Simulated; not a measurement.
# What other settings do to the phonons of RbH (model cell, started as layered BN type), part 2 of 3

Wanted: the effect of changed and faulty phonon settings on RbH (model cell, started as layered BN type).

DFT PBEsol, scalar-relativistic, plane waves, PAW; PAW set soft_1.

So far. Step 2 (Zone-centre response): Before it was imposed, the acoustic sum rule was missed by 1.3e-4 eV/Å² and the charge sum rule by 0.0021 e. Small misses are needed for a sound result but don't prove that mesh and cutoff are converged. The lowest optical mode is real, 54.7 cm⁻¹.

The structure was built from a prototype and need not be the compound's stable phase.

**3. The dispersion**

Stability and thermal properties need the whole zone. Linear response on a 3×3×2 q mesh gives force constants as far as a supercell of that size would, and the tensors from the zone-centre run are typed in so that the long-range dipole term is interpolated apart.

File input.yaml:

```yaml
crystal:
  lattice:
    - [4.9551563078, 0.0, 0.0]
    - [-2.4775781539, 4.2912912423, 0.0]
    - [0.0, 0.0, 5.8887922769]
  atoms:
    - { symbol: Rb, position: [0.3333333333, 0.6666666667, 0.25] }
    - { symbol: Rb, position: [0.6666666667, 0.3333333333, 0.75] }
    - { symbol: H, position: [0.6666666667, 0.3333333333, 0.25] }
    - { symbol: H, position: [0.3333333333, 0.6666666667, 0.75] }
kpoints:
  mp_grid: { grid: [6, 6, 4] }
hamiltonian:
  xc: pbesol
  pseudopotentials: { kind: paw, paw: { folder: soft_1 }, xc_functional: pbe }
scf:
  occupations: { method: fixed }
output:
  eigenvalues: true
phonons:
  method: dfpt
  qmesh: [3, 3, 2]
  temperatures: { t_max: 1000, t_step: 50 }
  qpath:
    path:
      - [[0.0, 0.0, 0.0], [0.5, 0.0, 0.0], [0.33333333, 0.33333333, 0.0], [0.0, 0.0, 0.0], [0.0, 0.0, 0.5], [0.5, 0.0, 0.5], [0.33333333, 0.33333333, 0.5], [0.0, 0.0, 0.5]]
      - [[0.5, 0.0, 0.5], [0.5, 0.0, 0.0]]
      - [[0.33333333, 0.33333333, 0.5], [0.33333333, 0.33333333, 0.0]]
    npoints: 10
  non_analytic_term:
    high_frequency_dielectric_tensor: [[2.5013, 0.0, 0.0], [0.0, 2.5013, 0.0], [0.0, 0.0, 2.61]]
    born_effective_charges:
      - { species: Rb, tensor: [[0.919, 0.0, 0.0], [0.0, 0.919, 0.0], [0.0, 0.0, 1.0309]] }
      - { species: Rb, tensor: [[0.919, 0.0, 0.0], [0.0, 0.919, 0.0], [0.0, 0.0, 1.0309]] }
      - { species: H, tensor: [[-0.919, 0.0, 0.0], [0.0, -0.919, 0.0], [0.0, 0.0, -1.0309]] }
      - { species: H, tensor: [[-0.919, 0.0, 0.0], [0.0, -0.919, 0.0], [0.0, 0.0, -1.0309]] }
    source: "zone-centre run at this cell"
```

On the command line:

```console
> dft run input.yaml --threads 4 --pin off --max-ram 10240MiB --backend cpu --events-out ev --progress --plain --runs-dir out
```

Numbers of over 12 decimals in the logs are rounded to 6 here.

Output:

```text
Warning: phonons: the dynamical matrix that this run interpolates holds no multipole term above the dipole-dipole one, and a site of this crystal is no centre of inversion, so its interpolated transverse optical and acoustic branches and sound speeds can stay off near Gamma, and the density of states and the thermodynamics with them. What a run solves at a wave vector of phonons.qpoints, Gamma apart, where the deck admits one, is free of this, and under fd what a larger phonons.supercell samples
[...]
Crystal: 4 atoms, lattice volume = 125.219 Å³
Basis set: ecut = 420 eV, 2449 PW (Γ), exchange–correlation on 72×72×80 points (8 copies of the dense FFT grid, shifted against one another)
Bands: 14, of which v1, the nominal top of the filled ones, is band 10 counted from 1 (9 counted from 0)
Symmetry: 24 space group operations
k-points: 21 of 144
[...]
SCF iter   1: F=—  HF=-6466.862162 eV  |F-HF|=—  |Δ(HF+E_count)|=         —  Δρ=3.71e-2  dr2=3.03e0  ethr=3.10e-3  ⟨swp⟩=5.2  Hψ=1416  notcnv=0  defer=38
[...]
SCF iter   9: F=-6465.836228 eV  HF=-6465.836228 eV  |F-HF|=4.09e-11  |Δ(HF+E_count)|=   7.50e-9  Δρ=7.01e-8  dr2=8.92e-12  ethr=1.00e-12  ⟨swp⟩=9.3  Hψ=2438  notcnv=0
SCF 1 converged in 9 iterations: F = -6465.836228 eV  dr2 = 8.92e-12
[...]
NSCF: frozen V_eff on 21 k-points
[...]
DFPT response loops at q = (0, 0, 0) (fractional): preconditioner auto → none (the input reference at scf.mixing.eps_inf says where Resta's filter doesn't serve); β = 0.50; Broyden in place of MSR1
[...]
SCF converged after 9 iterations
Free energy (F): -6465.836228 eV
[...]
Internal energy: -6465.836228 eV  (E = F + TS)
E sigma→0 (E₀):  -6465.836228 eV
Fermi energy:    1.400556 eV
[...]
--- Band table (eV; the first three rows and the last of 21) ---
  k-point 0: bands = [... 6 lower, -8.6125, -8.4909, -0.2457, 0.8568, 6.4309, 6.9736, 6.9736, 7.0326]
  k-point 1: bands = [... 6 lower, -8.6356, -8.5779, 0.0593, 0.8921, 6.4018, 6.4575, 6.7618, 6.7618]
  k-point 2: bands = [... 6 lower, -8.6913, -8.6913, 0.6541, 0.6541, 6.1559, 6.1559, 6.8052, 6.8052]
  k-point 20: bands = [... 6 lower, -8.5334, -8.5334, 1.4006, 1.4006, 5.3829, 5.3829, 5.5112, 5.5112]
--- Phonons (Γ-DFPT): 4 representative perturbations + reference (Σ response iterations 12) ---
  ASR residual: 7.885e-5 → 0.000e0 eV/Å²; symmetrization residual: 3.502e-7 eV/Å²
  ASR residual per site (eV/Å²): 7.88e-5 7.88e-5 1.20e-5 1.20e-5
[...]
--- Phonons (arbitrary-q DFPT): 6 irreducible q on the 3×3×2 mesh ---
  q = [0.0000, 0.0000, 0.0000] (star 1, of the zone-centre solve; hermiticity 4.55e-7, symmetrization 6.59e-14): -0.00 -0.00 0.00 54.73 54.73 86.40 440.92 513.04 513.04 524.05 524.05 568.14
  q = [0.0000, 0.0000, -0.5000] (star 1, 4 solved perturbations in 120 linear systems a pass and spin channel, the states on 39 of 144 k-point pairs; hermiticity 3.53e-7, symmetrization 1.11e-7): 40.80 40.80 40.80 40.80 73.04 73.04 522.86 522.86 522.86 522.86 671.01 671.01
  q = [0.0000, 0.3333, 0.0000] (star 6, 6 solved perturbations on 63 of 144 k-point pairs; hermiticity 3.32e-7, symmetrization 1.04e-13): 17.53 40.61 56.04 65.56 75.90 76.25 469.83 482.75 535.26 540.47 595.72 692.15
[...]
sum rule: each row above includes the acoustic sum rule's correction from the zone centre's row sums; it moved no ω² by more than (1.80 cm⁻¹)²
  mesh force constants: q→R imaginary residual 1.27e-16; ASR residual 7.885e-5 → 0.000e0 eV/Å²; symmetrization residual 2.442e-15 eV/Å²
  interpolated dispersion: 94 rows × 12 modes
  density of states and harmonic sums: on the 15×15×12 q-mesh, interpolated from the force constants of a 3×3×2 supercell (with the dipole–dipole term of supplied tensors)
  largest difference from the sums on the solved wave vectors: F 4.32e-2 eV, S 5.77e-5 and C_V 1.40e-5 eV/K
  zero-point energy: 0.231772 eV/cell   skipped modes (ω ≤ 0): 3   left out of the sums: 9.26e-5 of the cell's modes: C_V's classical limit lies that fraction below 3 k_B per atom; for a crystal, a wire or a layer, F and S can be off by more, and a phonons.interpolated_qmesh denser along its periods is the remedy for the sampling
```

It took 39 s on 4 threads of Intel Xeon Platinum 8488C (Sapphire Rapids), shared host; peak memory 0.75 GiB; 2.4 min of CPU time.

Numbers from this step:

```yaml
sum_rule_residual_before_enforcement: 7.88e-5 eV/Å²
lowest_frequency_on_the_path: 0 cm⁻¹
highest_frequency_on_the_path_or_at_a_solved_wavevector: 727.7 cm⁻¹
mean_frequency: 311.6 cm⁻¹
debye_temperature_second_moment: 752 K
logarithmic_mean_frequency: 176.7 cm⁻¹
lowest_mode_on_the_q_mesh_acoustic_modes_at_gamma_apart: 17.53 cm⁻¹
zero_point_energy_per_atom: 57.94 meV
heat_capacity_at_300_k: 19.41 J/(mol atoms K)
vibrational_entropy_at_300_k: 32.35 J/(mol atoms K)
edges_of_the_widest_gap_between_branches_on_path_and_mesh: 88.2, 440.9 cm⁻¹
```

Frequencies (cm⁻¹) solved at each irreducible wavevector; negative means imaginary. Frequencies by wavevector, by row:

| q in reciprocal lattice units | star | mode 1 | mode 2 | mode 3 | mode 4 | mode 10 | mode 11 | mode 12 |
| --- | --- | --- | --- | --- | --- | --- | --- | --- |
| 0 0 0 | 1 | 0 | 0 | 0 | 54.7 | 524 | 524 | 568.1 |
| 0 0 -0.5 | 1 | 40.8 | 40.8 | 40.8 | 40.8 | 522.9 | 671 | 671 |
| 0 0.3333 0 | 6 | 17.5 | 40.6 | 56 | 65.6 | 540.5 | 595.7 | 692.1 |
| 0 0.3333 -0.5 | 6 | 50.5 | 50.5 | 53.7 | 53.7 | 514.4 | 695.8 | 695.8 |
| 0.3333 0.3333 0 | 2 | 41.6 | 60.8 | 60.8 | 68.3 | 596.1 | 620.2 | 620.2 |
| 0.3333 0.3333 -0.5 | 2 | 50.7 | 50.7 | 71.1 | 71.1 | 548.1 | 683.5 | 683.5 |

Symmetry leaves 6 wavevectors to solve. The lowest mode among them, the acoustic zeros apart, lies at q = (0, 0.333, 0) and is real, 17.5 cm⁻¹.

**4. Test: the unrelaxed cell**

The change under test: the unrelaxed cell. Away from rest the second derivatives are not those of a minimum. Against the base run the input also has a 2×2×2 q mesh, its own field response in place of the typed tensors and a cap on SCF iterations.

File input.yaml:

```yaml
crystal:
  lattice:
    - [4.65298, 0.0, 0.0]
    - [-2.32649, 4.0296, 0.0]
    - [0.0, 0.0, 6.716]
  atoms:
    - { symbol: Rb, position: [0.333333, 0.666667, 0.25] }
    - { symbol: Rb, position: [0.666667, 0.333333, 0.75] }
    - { symbol: H, position: [0.666667, 0.333333, 0.25] }
    - { symbol: H, position: [0.333333, 0.666667, 0.75] }
kpoints:
  mp_grid: { grid: [6, 6, 4] }
hamiltonian:
  xc: pbesol
  pseudopotentials: { kind: paw, paw: { folder: soft_1 }, xc_functional: pbe }
scf:
  occupations: { method: fixed }
  max_iter: 60
output:
  eigenvalues: true
phonons:
  method: dfpt
  dielectric: true
  rigid_motions: translations
  qmesh: [2, 2, 2]
  temperatures: { t_max: 1000, t_step: 50 }
  qpath:
    path:
      - [[0.0, 0.0, 0.0], [0.5, 0.0, 0.0], [0.33333333, 0.33333333, 0.0], [0.0, 0.0, 0.0], [0.0, 0.0, 0.5], [0.5, 0.0, 0.5], [0.33333333, 0.33333333, 0.5], [0.0, 0.0, 0.5]]
      - [[0.5, 0.0, 0.5], [0.5, 0.0, 0.0]]
      - [[0.33333333, 0.33333333, 0.5], [0.33333333, 0.33333333, 0.0]]
    npoints: 10
```

Output:

```text
Warning: the atoms were moved onto the symmetric positions of the space group found under crystal.symmetry.tolerance 1.0e-5 (fractional; no operation is sought that the atoms, as they stand in a round, miss by more than twice it, and no atom is moved by as much as it), and the run uses the moved positions. Before a round's move an operation carried an atom to 4.65e-6 Å from where it should land, the largest such dist [...]
[...]
Crystal: 4 atoms, lattice volume = 125.923 Å³
Basis set: ecut = 420 eV, 2489 PW (Γ), exchange–correlation on 64×64×96 points (8 copies of the dense FFT grid, shifted against one another)
Bands: 14, of which v1, the nominal top of the filled ones, is band 10 counted from 1 (9 counted from 0)
Symmetry: 24 space group operations
k-points: 47 of 144 (irreducible under 2 space group operations, time reversal used)
[...]
SCF iter   1: F=—  HF=-6466.734472 eV  |F-HF|=—  |Δ(HF+E_count)|=         —  Δρ=3.82e-2  dr2=3.14e0  ethr=3.10e-3  ⟨swp⟩=5.8  Hψ=3229  notcnv=0  defer=90
[...]
SCF iter   9: F=-6465.685380 eV  HF=-6465.685380 eV  |F-HF|=9.09e-11  |Δ(HF+E_count)|=   4.80e-9  Δρ=1.30e-7  dr2=2.52e-11  ethr=1.00e-12  ⟨swp⟩=9.0  Hψ=5567  notcnv=0
SCF 1 converged in 9 iterations: F = -6465.685380 eV  dr2 = 2.52e-11
[...]
DFPT response loops at Γ: preconditioner auto → Resta (q_TF=auto, 2.008 Å⁻¹)  ε∞=4.3 (no band partly filled); β = 1.00, the filter's whole step (`scf.mixing.beta` (0.50) is not read by the response loops at its default; to damp them type it under 1.00, their step now; it binds the ground state too); Broyden in place of MSR1
[...]
SCF converged after 9 iterations
Free energy (F): -6465.685380 eV
[...]
Internal energy: -6465.685380 eV  (E = F + TS)
E sigma→0 (E₀):  -6465.685380 eV
Fermi energy:    1.375922 eV
[...]
--- Band table (eV; the first three rows and the last of 47) ---
  k-point 0: bands = [... 6 lower, -8.5750, -8.5750, -0.2455, 0.7319, 5.8706, 6.5309, 7.3468, 7.3468]
  k-point 1: bands = [... 6 lower, -8.5862, -8.5862, -0.0546, 0.6558, 5.6620, 6.2199, 7.2541, 7.2541]
  k-point 2: bands = [... 6 lower, -8.6130, -8.6130, 0.3576, 0.3576, 5.6852, 5.6852, 7.3133, 7.3133]
  k-point 46: bands = [... 6 lower, -8.6575, -8.6326, 1.0552, 1.2982, 4.8379, 5.2382, 6.4640, 6.8001]
[...]
ASR residual: 2.951e-4 → 0.000e0 eV/Å²; symmetrization residual: 2.676e-7 eV/Å²
  ASR residual per site (eV/Å²): 2.95e-4 2.95e-4 4.43e-5 4.43e-5
[...]
ε∞ (high-frequency dielectric tensor):
        2.536084     0.000000     0.000000
       -0.000000     2.536084     0.000000
        0.000000     0.000000     2.573941
[...]
Born effective charges Z* (e; rows j = field, columns β = displacement):
    site 0:
         0.90418   -0.00000    0.00000
         0.00000    0.90418    0.00000
         0.00000    0.00000    1.04015
    site 1:
         0.90418   -0.00000    0.00000
         0.00000    0.90418    0.00000
         0.00000    0.00000    1.04015
    site 2:
        -0.90418    0.00000    0.00000
        -0.00000   -0.90418    0.00000
         0.00000    0.00000   -1.04015
    site 3:
        -0.90418    0.00000    0.00000
        -0.00000   -0.90418    0.00000
         0.00000    0.00000   -1.04015
  Z* charge neutrality: 3.501e-5 e pre-enforcement
  k-mesh period / interband length: 26.9 Å / 1.11 Å = 24.13 at k = (0.3333, 0.3333, -0.5000), direct gap 4.060 eV — 14 or more, which is no proof of convergence
  optical modes at Γ without the LO–TO term, one row a degenerate level:
      ω (cm⁻¹)  modes    IR ((D/Å)²/amu)
       -259.29      1            50.1087
         36.63      1             0.0000
         50.26      2             0.0000
        370.43      1             0.0000
        681.30      2            75.7285
        681.71      2             0.0000
  optical modes at Γ + LO–TO along q̂ = [1.0000, 0.0000, 0.0000]:
      ω (cm⁻¹)  modes    IR ((D/Å)²/amu)
       -259.29      1            50.1087
         36.63      1             0.0000
         50.26      2             0.0000
        370.43      1             0.0000
        681.30      1            37.8643
        681.71      2             0.0000
        846.79      1            37.8643
  optical modes at Γ + LO–TO along q̂ = [0.0000, 1.0000, 0.0000]:
      ω (cm⁻¹)  modes    IR ((D/Å)²/amu)
       -259.29      1            50.1087
         36.63      1             0.0000
         50.26      2             0.0000
        370.43      1             0.0000
        681.30      1            37.8643
        681.71      2             0.0000
        846.79      1            37.8643
  optical modes at Γ + LO–TO along q̂ = [0.0000, 0.0000, 1.0000]:
      ω (cm⁻¹)  modes    IR ((D/Å)²/amu)
         36.63      1             0.0000
         50.26      2             0.0000
        370.43      1             0.0000
        512.36      1            50.1087
        681.30      2            75.7285
        681.71      2             0.0000
--- Phonons (arbitrary-q DFPT): 4 irreducible q on the 2×2×2 mesh ---
[...]
interpolated dispersion: 94 rows × 12 modes
[...]
zero-point energy: 0.223806 eV/cell   skipped modes (ω ≤ 0): 123, of them read as no rigid motion or as one in doubt: 120 (6.848e-1 modes/cell left out, lowest -259.29 cm⁻¹)   left out of the sums: 5.72e-2 of the cell's modes: C_V's classical limit lies that fraction below 3 k_B per atom; for a crystal, a wire or a layer, F and S can be off by more, and a phonons.interpolated_qmesh denser along its periods is the remedy for the sampling
```

Elapsed: 28 s, on 4 threads; peak memory 0.73 GiB; 1.7 min of CPU time.

The run finished. A setting was moved off its sound value on purpose, so it serves as a test and not as the result.

The fault put into the input: phonons at the unrelaxed input cell.

(Continued in part 3 of 3.)

[Logs are printed without paths, hosts, clocks, repeated set-up lines and the standing remarks that a program may print on its own settings, such as how far it seeks lower states.]

[Hosts, paths, dates, database ids (printed as entryN), source tags and the programs' standing remarks are cut or masked in the printed files.]
